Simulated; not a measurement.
**What other settings do to the phonons of SbAs (model cell, started as rocksalt type)**

Which inputs matter for the phonons of SbAs (model cell, started as rocksalt type), and which break the run?

Program: an electronic-structure code. Level of theory: DFT PBEsol, scalar-relativistic, plane waves, PAW. Results are calculated unless marked as measured.

The structure was built from a prototype and need not be the compound's stable phase.

**1. Set-up**

Symmetry: Fm-3m, No. 225, cubic system. The conventional cell has a = 5.763 Å, b = 5.763 Å, c = 5.763 Å, α = 90.00°, β = 90.00°, γ = 90.00°. Sb has 6 As at 2.88 Å nearest. Nearest to As lie 6 Sb at 2.88 Å. Farther neighbours are not listed.

**2. Linear response at the zone centre**

The cell comes from relaxations at this level that are not shown. The zone centre comes first: it holds the modes that light can see, as far as symmetry allows. No field response is asked, since the mesh shows no gap.

Input file input.yaml:

```yaml
crystal:
  lattice:
    - [0.0, 2.8813061903, 2.8813061903]
    - [2.8813061903, 0.0, 2.8813061903]
    - [2.8813061903, 2.8813061903, 0.0]
  atoms:
    - { symbol: Sb, position: [0.0, 0.0, 0.0] }
    - { symbol: As, position: [0.5, 0.5, 0.5] }
kpoints:
  mp_grid: { grid: [12, 12, 12] }
hamiltonian:
  xc: pbesol
scf:
  occupations: { method: methfessel_paxton, width: 0.2 }
output:
  eigenvalues: true
phonons:
  method: dfpt
```

Command:

```sh
dft run input.yaml --threads 4 --pin off --max-ram 7168MiB --backend cpu --events-out ev --progress --plain --runs-dir out
```

Numbers of over 12 decimals in the logs are rounded to 6 here.

Output:

```text
Engine: dft, aarch64-unknown-linux-gnu
Pseudopotentials: kind: paw
Pseudopotential: Sb, paw, valence charge 15, recommended cutoff 420 eV (normal), Sb.paw
Pseudopotential: As, paw, valence charge 15, recommended cutoff 420 eV (normal), As.paw
Functional definition: PBEsol
  exchange = pbesol_x
  correlation = pbesol_c
Crystal: 2 atoms, lattice volume = 47.841 Å³
Basis set: ecut = 420 eV, 941 PW (Γ), exchange–correlation on 60×60×60 points (8 copies of the dense FFT grid, shifted against one another)
Bands: 19, of which v1, the nominal top of the filled ones, is band 15 counted from 1 (14 counted from 0)
Symmetry: 48 space group operations
k-points: 163 of 1728 (irreducible under 8 space group operations, time reversal used)
Non-local potential: Sb, projectors of the file, l = 0: 2, l = 1: 2, l = 2: 2, l = 3: 2
Non-local potential: As, projectors of the file, l = 0: 2, l = 1: 2, l = 2: 3, l = 3: 1
PAW form: soft (Blöchl's): semilocal exchange-correlation on the pseudo side does not see the compensation charge
PAW frozen core: Sb, regenerated for the run's functional, and the local potential with it (the file was generated under x = pbe(κ = 0.804, μ = 0.219515), c = pbe(β = 0.066725))
PAW frozen core: As, regenerated for the run's functional, and the local potential with it (the file was generated under x = pbe(κ = 0.804, μ = 0.219515), c = pbe(β = 0.066725))
PAW one-centre angular grid: Sb, 590 points (default); XC on 64 Gauss nodes
PAW one-centre angular grid: As, 590 points (default); XC on 64 Gauss nodes
Initial density: superposition of atomic densities (neutral atoms: chi_scale 0, normalization atom), corrected by the library's trained network
Initial wavefunctions: pseudopotential atomic-orbital guess
Functional: x = pbesol(κ = 0.804, μ = 0.123457), c = pbesol(β = 0.046)
SCF iter   1: F=—  HF=-11221.049695 eV  |F-HF|=—  |Δ(HF+E_count)|=         —  Δρ=2.78e-3  dr2=6.05e-3  ethr=1.77e-3  ⟨swp⟩=5.2  Hψ=14295  notcnv=0
preconditioner: auto → Kerker (q_TF=auto, 2.524 Å⁻¹)  [metal: Δε(μ)=0.076 eV  Ē_g=9.535 eV  σ=0.200 eV  W_gap=0.32  n_scr=14 (ndim 8)  ℏωp=17.0 eV  f_vac=0.000  D(μ)=0.96/eV (n_scr^D=8)]
SCF iter   2: F=—  HF=-11221.047001 eV  |F-HF|=—  |Δ(HF+E_count)|=   2.69e-3  S|Δr|=    0.00e0  Δρ=1.55e-3  dr2=1.28e-3  ethr=2.02e-5  ⟨swp⟩=2.6  Hψ=6863  notcnv=0
SCF iter   3: F=—  HF=-11221.046700 eV  |F-HF|=—  |Δ(HF+E_count)|=   3.01e-4  S|Δr|=    0.00e0  Δρ=4.50e-4  dr2=1.49e-4  ethr=4.28e-6  ⟨swp⟩=2.1  Hψ=4012  notcnv=0
SCF iter   4: F=—  HF=-11221.046689 eV  |F-HF|=—  |Δ(HF+E_count)|=   1.04e-5  S|Δr|=    0.00e0  Δρ=2.10e-4  dr2=2.23e-5  ethr=4.98e-7  ⟨swp⟩=2.1  Hψ=3866  notcnv=0
SCF iter   5: F=—  HF=-11221.046694 eV  |F-HF|=—  |Δ(HF+E_count)|=   4.88e-6  S|Δr|=    0.00e0  Δρ=6.37e-5  dr2=2.59e-6  ethr=7.42e-8  ⟨swp⟩=2.2  Hψ=4609  notcnv=0
SCF iter   6: F=—  HF=-11221.046693 eV  |F-HF|=—  |Δ(HF+E_count)|=   8.90e-7  S|Δr|=    0.00e0  Δρ=3.28e-5  dr2=2.64e-7  ethr=8.62e-9  ⟨swp⟩=2.0  Hψ=4735  notcnv=0
SCF iter   7: F=—  HF=-11221.046693 eV  |F-HF|=—  |Δ(HF+E_count)|=   2.84e-7  S|Δr|=    0.00e0  Δρ=6.09e-6  dr2=1.50e-8  ethr=8.79e-10  ⟨swp⟩=2.0  Hψ=5550  notcnv=0
SCF iter   8: F=—  HF=-11221.046693 eV  |F-HF|=—  |Δ(HF+E_count)|=   2.44e-9  S|Δr|=    0.00e0  Δρ=1.31e-6  dr2=6.63e-10  ethr=5.01e-11  ⟨swp⟩=3.0  Hψ=4897  notcnv=0
SCF iter   9: F=-11221.046693 eV  HF=-11221.046693 eV  |F-HF|=5.46e-12  |Δ(HF+E_count)|=  1.04e-10  S|Δr|=    0.00e0  Δρ=1.28e-7  dr2=5.75e-12  ethr=1.00e-12  ⟨swp⟩=4.4  Hψ=14451  notcnv=0
SCF 1 converged in 9 iterations: F = -11221.046693 eV  dr2 = 5.75e-12
  greatest PAW one-centre occupation: 0.999 electrons in one spin orbital (limit 2), on the As atom at site 1 (counted from 0), in its partial waves of l = 2
DFPT response loops at Γ: preconditioner auto → Kerker (q_TF=auto, 2.524 Å⁻¹) (partly filled bands, converged f_vac=0.000); β = 1.00, the filter's whole step (`scf.mixing.beta` (0.50) is not read by the response loops under this deck's `scf.mixing.preconditioner`; to damp them name `kerker` or `kerker_dos`, under which they read `scf.mixing.beta`, and type it under 1.00, their step now; both keys bind the ground state too); Broyden in place of MSR1
SCF converged after 9 iterations
Stability not checked: this state was not tested for a lower state beside it, because cold or Methfessel-Paxton smearing, or corrected tetrahedra, fill the levels in a way that the test cannot read (fill_not_monotonic; see scf.lower_state_search)
Free energy (F): -11221.046693 eV
Harris-Foulkes:  -11221.046693 eV  (|F-HF|=5.46e-12)
Internal energy: -11221.045452 eV  (E = F + TS)
E sigma→0 (E₀):  -11221.046383 eV
Entropy (-TS):   -0.001241 eV (-0.620 meV/atom)
Fermi energy:    11.147655 eV
--- Per-component energies (eV) ---
  E_band       = -373.720880
  E_kinetic    = 310.526527
  E_local      = -3117.113778  (includes V_loc(G=0)·N_el)
  E_nonlocal   = -304.512557
  E_hartree    = 1587.714707
  E_xc         = -216.718205
  E_vxc        = -176.529580  (∫ρ·V_xc dr)
  E_paw        = -6291.806342  (= ΣΔE_a)
  E_vpaw       = -261.521039  (= ΣTr[D̂ρ^β])
  E_aug_tail   = 0.000005  (compensation charges beyond the density's cutoff)
  E_ewald      = -3190.434096
  E_core_change = 1.298286  (= ΣΔE_core)
  E_smearing   = -0.001241  (= −TS)
  E_closure    = 0.000000  (closes the sum)
  Σ components = -11221.046693   (vs F -11221.046693, Δ=0.00e0)
--- Band table (eV; the first three rows and the last of 163) ---
  k-point 0: bands = [... 11 lower, 6.3765, 9.2932, 9.2932, 9.2932, 14.9349, 14.9349, 14.9349, 16.4399]
  k-point 1: bands = [... 11 lower, 5.9214, 9.3054, 9.3054, 9.5756, 14.5052, 14.5052, 14.6024, 16.3527]
  k-point 2: bands = [... 11 lower, 4.9197, 9.3516, 9.3516, 10.0657, 13.6257, 13.6257, 13.9019, 16.4143]
  k-point 162: bands = [... 11 lower, 1.8662, 5.6467, 5.6467, 11.1572, 11.6003, 16.5979, 16.5979, 18.1647]
--- Phonons (Γ-DFPT): 2 representative perturbations + reference, on 163 of 1728 k-points (Σ response iterations 6) ---
  k mesh reduced under 8 symmetry operations, with k and −k counted as one. Each operation leaves every solved perturbation unchanged. A smaller set is not used because it would not reduce the number of displacements times k-points to solve
  ASR residual: 1.215e-5 → 0.000e0 eV/Å²; symmetrization residual: 9.050e-6 eV/Å²
  ASR residual per site (eV/Å²): 1.22e-5 1.77e-6
  Γ frequencies (cm⁻¹): -143.38 -143.38 -143.38 0.00 0.00 0.00
  non-analytic LO–TO correction: not included (Born effective charges unavailable; polar crystals: no LO–TO splitting at Γ)
```

Run time: 9.7 s. Hardware: 4 threads of Arm Neoverse V2, shared host; peak memory 0.74 GiB; 36 s of CPU time.

This step gave:

```yaml
volume_per_atom: 23.92 Å³
gap_on_the_k_mesh: 0 eV
sum_rule_residual_before_enforcement: 1.22e-5 eV/Å²
point_group: m-3m
highest_optical_mode_at_the_zone_centre_no_lo_to_term: -143.4 cm⁻¹
lowest_optical_zone_centre_mode: -143.4 cm⁻¹
```

Patterns of degenerate modes are one choice out of their space. The modes at Γ (shares of kinetic energy by element, %) (negative means imaginary):

```csv
mode,frequency (cm⁻¹),symmetry,Sb %,As %
1,-143.4,T1u,38,62
2,-143.4,T1u,38,62
3,-143.4,T1u,38,62
4,0.0,acoustic,62,38
5,0.0,acoustic,62,38
6,0.0,acoustic,62,38
```

Displacements in mode 1 (-143.4 cm⁻¹), the largest set to 1:
```
Sb1 -0.62  0.00  0.00
As2  1.00  0.00  0.00
```

Before it was imposed, the acoustic sum rule was missed by 1.2e-5 eV/Å². Small misses are needed for a sound result but don't prove that mesh and cutoff are converged. The lowest optical mode is imaginary, 143.4i cm⁻¹, so the energy falls along it.

**3. The dispersion**

Stability and thermal properties need the whole zone. Linear response on a 4×4×4 q mesh gives force constants as far as a supercell of that size would.

input.yaml, as its differences from that of step 2:

```diff
@@ -18 +18,8 @@
   method: dfpt
+  qmesh: [4, 4, 4]
+  temperatures: { t_max: 1000, t_step: 50 }
+  qpath:
+    path:
+      - [[0.0, 0.0, 0.0], [0.5, 0.0, 0.5], [0.625, 0.25, 0.625]]
+      - [[0.375, 0.375, 0.75], [0.0, 0.0, 0.0], [0.5, 0.5, 0.5], [0.5, 0.25, 0.75], [0.5, 0.0, 0.5]]
+    npoints: 10
```

Output:

```text
[...]
Crystal: 2 atoms, lattice volume = 47.841 Å³
Basis set: ecut = 420 eV, 941 PW (Γ), exchange–correlation on 60×60×60 points (8 copies of the dense FFT grid, shifted against one another)
Bands: 19, of which v1, the nominal top of the filled ones, is band 15 counted from 1 (14 counted from 0)
Symmetry: 48 space group operations
k-points: 72 of 1728
[...]
SCF iter   1: F=—  HF=-11221.049688 eV  |F-HF|=—  |Δ(HF+E_count)|=         —  Δρ=2.78e-3  dr2=6.06e-3  ethr=1.77e-3  ⟨swp⟩=5.2  Hψ=6279  notcnv=0
[...]
SCF iter   9: F=-11221.046693 eV  HF=-11221.046693 eV  |F-HF|=1.82e-12  |Δ(HF+E_count)|=  1.09e-10  S|Δr|=    0.00e0  Δρ=1.27e-7  dr2=5.68e-12  ethr=1.00e-12  ⟨swp⟩=4.3  Hψ=6597  notcnv=0
SCF 1 converged in 9 iterations: F = -11221.046693 eV  dr2 = 5.68e-12
[...]
iter 1 solved again at ethr=1.48e-7 eV; its pass at ethr=3.10e-3 eV (dr2=4.45e-5 eV) is discarded
SCF iter   1: F=—  HF=-11221.046693 eV  |F-HF|=—  |Δ(HF+E_count)|=         —  Δρ=7.81e-7  dr2=1.19e-10  ethr=1.48e-7  ⟨swp⟩=2.9  Hψ=9554  notcnv=0
eigensolver tolerance schedule: the retry pair's looser diagonalisation over-reported the residual by 373854.07 of it (diagonalisation noise at an unbounded share of the residual, at the tolerance the schedule requests for it); recorded, not acted on — ethr = c·dr2/N_el stays at c = 1.0e-1
[...]
SCF iter   2: F=—  HF=-11221.046693 eV  |F-HF|=—  |Δ(HF+E_count)|=   3.28e-7  S|Δr|=    0.00e0  Δρ=4.03e-7  dr2=3.23e-11  ethr=1.00e-12  ⟨swp⟩=4.1  Hψ=3561  notcnv=0
[...]
SCF iter   4: F=-11221.046693 eV  HF=-11221.046693 eV  |F-HF|=1.82e-12  |Δ(HF+E_count)|=  5.46e-12  S|Δr|=    0.00e0  Δρ=1.34e-7  dr2=3.38e-12  ethr=1.00e-12  ⟨swp⟩=2.0  Hψ=2736  notcnv=0
SCF 2 converged in 4 iterations: F = -11221.046693 eV  dr2 = 3.38e-12
phonons: the bands overlap, so this run is a metal and interpolates without the dipole-dipole term. If the crystal is really an insulator or semiconductor, its LO-TO splitting is missing
NSCF: frozen V_eff on 72 k-points
[...]
DFPT response loops at q = (0, 0, 0) (fractional): preconditioner auto → Kerker (q_TF=auto, 2.524 Å⁻¹) (partly filled bands, converged f_vac=0.000); β = 1.00, the filter's whole step (`scf.mixing.beta` (0.50) is not read by the response loops under this deck's `scf.mixing.preconditioner`; to damp them name `kerker` or `kerker_dos`, under which they read `scf.mixing.beta`, and type it under 1.00, their step now; both keys bind the ground state too); Broyden in place of MSR1
[...]
SCF converged after 9 iterations
[...]
Free energy (F): -11221.046693 eV
[...]
Internal energy: -11221.045452 eV  (E = F + TS)
E sigma→0 (E₀):  -11221.046383 eV
Entropy (-TS):   -0.001241 eV (-0.620 meV/atom)
Fermi energy:    11.147655 eV
[...]
--- Band table (eV; the first three rows and the last of 72) ---
  k-point 0: bands = [... 11 lower, 6.3765, 9.2932, 9.2932, 9.2932, 14.9349, 14.9349, 14.9349, 16.4399]
  k-point 1: bands = [... 11 lower, 5.9214, 9.3054, 9.3054, 9.5756, 14.5052, 14.5052, 14.6024, 16.3527]
  k-point 2: bands = [... 11 lower, 4.9197, 9.3516, 9.3516, 10.0657, 13.6257, 13.6257, 13.9019, 16.4143]
  k-point 71: bands = [... 11 lower, 1.8662, 5.6467, 5.6467, 11.1572, 11.6003, 16.5979, 16.5979, 18.1647]
--- Phonons (Γ-DFPT): 2 representative perturbations + reference (Σ response iterations 6) ---
  ASR residual: 1.381e-5 → 0.000e0 eV/Å²; symmetrization residual: 1.355e-5 eV/Å²
  ASR residual per site (eV/Å²): 1.38e-5 9.80e-6
  Γ frequencies (cm⁻¹): -143.38 -143.38 -143.38 0.00 0.00 0.00
--- Phonons (arbitrary-q DFPT): 8 irreducible q on the 4×4×4 mesh ---
  q = [0.0000, 0.0000, 0.0000] (star 1, of the zone-centre solve; hermiticity 7.73e-6, symmetrization 4.82e-12): -143.38 -143.38 -143.38 -0.00 0.00 0.00
  q = [0.0000, 0.0000, 0.2500] (star 8, 2 solved perturbations on 936 of 1728 k-point pairs; hermiticity 1.01e-5, symmetrization 3.86e-12): 68.05 68.05 89.96 139.23 139.23 162.58
[...]
q = [0.0000, 0.2500, 0.2500] (star 6, 4 solved perturbations in 1608 linear systems a pass and spin channel, the states on 510 of 1728 k-point pairs; hermiticity 5.79e-6, symmetrization 1.34e-12): 34.60 34.60 62.83 62.83 115.36 142.28
[...]
sum rule: each row above includes the acoustic sum rule's correction from the zone centre's row sums; it moved no ω² by more than (0.19 cm⁻¹)²
  mesh force constants: q→R imaginary residual 2.15e-18; ASR residual 1.381e-5 → 0.000e0 eV/Å²; symmetrization residual 3.553e-15 eV/Å²
  interpolated dispersion: 62 rows × 6 modes
  density of states and harmonic sums: on the 20×20×20 q-mesh, interpolated from the force constants of a 4×4×4 supercell (no non-analytic term)
  largest difference from the sums on the solved wave vectors: F 6.63e-3 eV, S 9.21e-6 and C_V 3.67e-6 eV/K
  zero-point energy: 0.038000 eV/cell   skipped modes (ω ≤ 0): 38, of them read as no rigid motion or as one in doubt: 35 (6.338e-2 modes/cell left out, lowest -143.38 cm⁻¹)   left out of the sums: 1.06e-2 of the cell's modes: C_V's classical limit lies that fraction below 3 k_B per atom; for a crystal, a wire or a layer, F and S can be off by more, and a phonons.interpolated_qmesh denser along its periods is the remedy for the sampling
```

The job ended after 5.1 min (4 threads; peak memory 3.7 GiB).

Numbers from this step:

```
sum-rule residual before enforcement                    : 1.38e-5 eV/Å²
lowest frequency on the path                            : -143.4 cm⁻¹
highest frequency on the path or at a solved wavevector : 184.4 cm⁻¹
lowest mode on the q mesh (acoustic modes at Γ apart)   : -143.4 cm⁻¹
```

Frequencies (cm⁻¹) solved at each irreducible wavevector; negative means imaginary. Frequencies by wavevector, by row:

```csv
q in reciprocal lattice units,star,mode 1,mode 2,mode 3,mode 4,mode 5,mode 6
0 0 0,1,-143.4,-143.4,-143.4,0,0,0
0 0 0.25,8,68,68,90,139.2,139.2,162.6
0 0 -0.5,4,109,109,145.9,147.2,147.2,163.7
0 0.25 0.25,6,34.6,34.6,62.8,62.8,115.4,142.3
0 0.25 -0.5,24,77.3,80.4,97.4,118.7,126.8,143.7
0 0.25 -0.25,12,55,62.6,103.7,130.9,137.4,152.4
0 -0.5 -0.5,3,42.6,42.6,62,89,100.8,100.8
0.25 -0.5 -0.25,6,61.9,61.9,96,96,115.5,143.1
```

Symmetry leaves 8 wavevectors to solve. The lowest mode among them, the acoustic zeros apart, lies at Γ and is imaginary, 143.4i cm⁻¹, so the energy falls along it.

**4. Test: field response on**

The change under test: field response on. The response to a static field needs a gap. Against the base run the input also has no q mesh and a cap on SCF iterations.

input.yaml, the sections that differ from step 3:

```yaml
scf:
  occupations: { method: methfessel_paxton, width: 0.2 }
  max_iter: 50
phonons:
  method: dfpt
  dielectric: true
  rigid_motions: translations
# crystal, kpoints, hamiltonian, output: as in step 3
```

Output:

```text
Engine: dft, aarch64-unknown-linux-gnu
Pseudopotentials: kind: paw
Pseudopotential: Sb, paw, valence charge 15, recommended cutoff 420 eV (normal), Sb.paw
Pseudopotential: As, paw, valence charge 15, recommended cutoff 420 eV (normal), As.paw
Functional definition: PBEsol
  exchange = pbesol_x
  correlation = pbesol_c
Crystal: 2 atoms, lattice volume = 47.841 Å³
Basis set: ecut = 420 eV, 941 PW (Γ), exchange–correlation on 60×60×60 points (8 copies of the dense FFT grid, shifted against one another)
Bands: 19, of which v1, the nominal top of the filled ones, is band 15 counted from 1 (14 counted from 0)
Symmetry: 48 space group operations
k-points: 163 of 1728 (irreducible under 8 space group operations, time reversal used)
Non-local potential: Sb, projectors of the file, l = 0: 2, l = 1: 2, l = 2: 2, l = 3: 2
Non-local potential: As, projectors of the file, l = 0: 2, l = 1: 2, l = 2: 3, l = 3: 1
PAW form: soft (Blöchl's): semilocal exchange-correlation on the pseudo side does not see the compensation charge
PAW frozen core: Sb, regenerated for the run's functional, and the local potential with it (the file was generated under x = pbe(κ = 0.804, μ = 0.219515), c = pbe(β = 0.066725))
PAW frozen core: As, regenerated for the run's functional, and the local potential with it (the file was generated under x = pbe(κ = 0.804, μ = 0.219515), c = pbe(β = 0.066725))
PAW one-centre angular grid: Sb, 590 points (default); XC on 64 Gauss nodes
PAW one-centre angular grid: As, 590 points (default); XC on 64 Gauss nodes
Initial density: superposition of atomic densities (neutral atoms: chi_scale 0, normalization atom), corrected by the library's trained network
Initial wavefunctions: pseudopotential atomic-orbital guess
Functional: x = pbesol(κ = 0.804, μ = 0.123457), c = pbesol(β = 0.046)
SCF iter   1: F=—  HF=-11221.049695 eV  |F-HF|=—  |Δ(HF+E_count)|=         —  Δρ=2.78e-3  dr2=6.05e-3  ethr=1.77e-3  ⟨swp⟩=5.2  Hψ=14295  notcnv=0
preconditioner: auto → Kerker (q_TF=auto, 2.524 Å⁻¹)  [metal: Δε(μ)=0.076 eV  Ē_g=9.535 eV  σ=0.200 eV  W_gap=0.32  n_scr=14 (ndim 8)  ℏωp=17.0 eV  f_vac=0.000  D(μ)=0.96/eV (n_scr^D=8)]
SCF iter   2: F=—  HF=-11221.047001 eV  |F-HF|=—  |Δ(HF+E_count)|=   2.69e-3  S|Δr|=    0.00e0  Δρ=1.55e-3  dr2=1.28e-3  ethr=2.02e-5  ⟨swp⟩=2.6  Hψ=6863  notcnv=0
SCF iter   3: F=—  HF=-11221.046700 eV  |F-HF|=—  |Δ(HF+E_count)|=   3.01e-4  S|Δr|=    0.00e0  Δρ=4.50e-4  dr2=1.49e-4  ethr=4.28e-6  ⟨swp⟩=2.1  Hψ=4012  notcnv=0
SCF iter   4: F=—  HF=-11221.046689 eV  |F-HF|=—  |Δ(HF+E_count)|=   1.04e-5  S|Δr|=    0.00e0  Δρ=2.10e-4  dr2=2.23e-5  ethr=4.98e-7  ⟨swp⟩=2.1  Hψ=3866  notcnv=0
SCF iter   5: F=—  HF=-11221.046694 eV  |F-HF|=—  |Δ(HF+E_count)|=   4.88e-6  S|Δr|=    0.00e0  Δρ=6.37e-5  dr2=2.59e-6  ethr=7.42e-8  ⟨swp⟩=2.2  Hψ=4609  notcnv=0
SCF iter   6: F=—  HF=-11221.046693 eV  |F-HF|=—  |Δ(HF+E_count)|=   8.90e-7  S|Δr|=    0.00e0  Δρ=3.28e-5  dr2=2.64e-7  ethr=8.62e-9  ⟨swp⟩=2.0  Hψ=4735  notcnv=0
SCF iter   7: F=—  HF=-11221.046693 eV  |F-HF|=—  |Δ(HF+E_count)|=   2.84e-7  S|Δr|=    0.00e0  Δρ=6.09e-6  dr2=1.50e-8  ethr=8.79e-10  ⟨swp⟩=2.0  Hψ=5550  notcnv=0
SCF iter   8: F=—  HF=-11221.046693 eV  |F-HF|=—  |Δ(HF+E_count)|=   2.44e-9  S|Δr|=    0.00e0  Δρ=1.31e-6  dr2=6.63e-10  ethr=5.01e-11  ⟨swp⟩=3.0  Hψ=4897  notcnv=0
SCF iter   9: F=-11221.046693 eV  HF=-11221.046693 eV  |F-HF|=5.46e-12  |Δ(HF+E_count)|=  1.04e-10  S|Δr|=    0.00e0  Δρ=1.28e-7  dr2=5.75e-12  ethr=1.00e-12  ⟨swp⟩=6.2  Hψ=13719  notcnv=0
SCF 1 converged in 9 iterations: F = -11221.046693 eV  dr2 = 5.75e-12
[...]
Step failed. What follows is not a result of the run: it is the report of the last solve that finished, which converged after 9 SCF iterations.
Free energy (F): -11221.046693 eV
Harris-Foulkes:  -11221.046693 eV  (|F-HF|=5.46e-12)
Internal energy: -11221.045452 eV  (E = F + TS)
E sigma→0 (E₀):  -11221.046383 eV
Entropy (-TS):   -0.001241 eV (-0.620 meV/atom)
Fermi energy:    11.147655 eV
--- Per-component energies (eV) ---
  E_band       = -373.720880
  E_kinetic    = 310.526527
  E_local      = -3117.113778  (includes V_loc(G=0)·N_el)
  E_nonlocal   = -304.512557
  E_hartree    = 1587.714707
  E_xc         = -216.718205
  E_vxc        = -176.529580  (∫ρ·V_xc dr)
  E_paw        = -6291.806342  (= ΣΔE_a)
  E_vpaw       = -261.521039  (= ΣTr[D̂ρ^β])
  E_aug_tail   = 0.000005  (compensation charges beyond the density's cutoff)
  E_ewald      = -3190.434096
  E_core_change = 1.298286  (= ΣΔE_core)
  E_smearing   = -0.001241  (= −TS)
  E_closure    = -0.000000  (closes the sum)
  Σ components = -11221.046693   (vs F -11221.046693, Δ=0.00e0)
--- Band table (eV; the first three rows and the last of 163) ---
  k-point 0: bands = [... 11 lower, 6.3765, 9.2932, 9.2932, 9.2932, 14.9349, 14.9349, 14.9349, 16.4399]
  k-point 1: bands = [... 11 lower, 5.9214, 9.3054, 9.3054, 9.5756, 14.5052, 14.5052, 14.6024, 16.3527]
  k-point 2: bands = [... 11 lower, 4.9197, 9.3516, 9.3516, 10.0657, 13.6257, 13.6257, 13.9019, 16.4143]
  k-point 162: bands = [... 11 lower, 1.8662, 5.6467, 5.6467, 11.1572, 11.6003, 16.5979, 16.5979, 18.1647]
End of that report.
Error: Γ-DFPT ε∞ and Z* are undefined for a ground state with partly filled bands, as here, since free carriers in a crystal screen a static homogeneous field. In a gapped crystal the cause is smearing tails, as with the default Fermi–Dirac width of 0.1 eV at gaps under some 2 eV. If the crystal has a gap, set `scf.occupations.method: fixed`, or, in a phonon run without `phonons.dynamical_quadrupoles`, leave `phonons [...]
```

Wall time 2 s (4 threads); peak memory 0.42 GiB.

The run ended with an error after its SCF cycle had converged; no result of it is taken.

The fault put into the input: a field response asked of a metal.

(Continued in part 2 of 2.)

[Logs are printed without paths, hosts, clocks, repeated set-up lines and the standing remarks that a program may print on its own settings, such as how far it seeks lower states.]

[Hosts, paths, dates, database ids (printed as entryN), source tags and the programs' standing remarks are cut or masked in the printed files.]
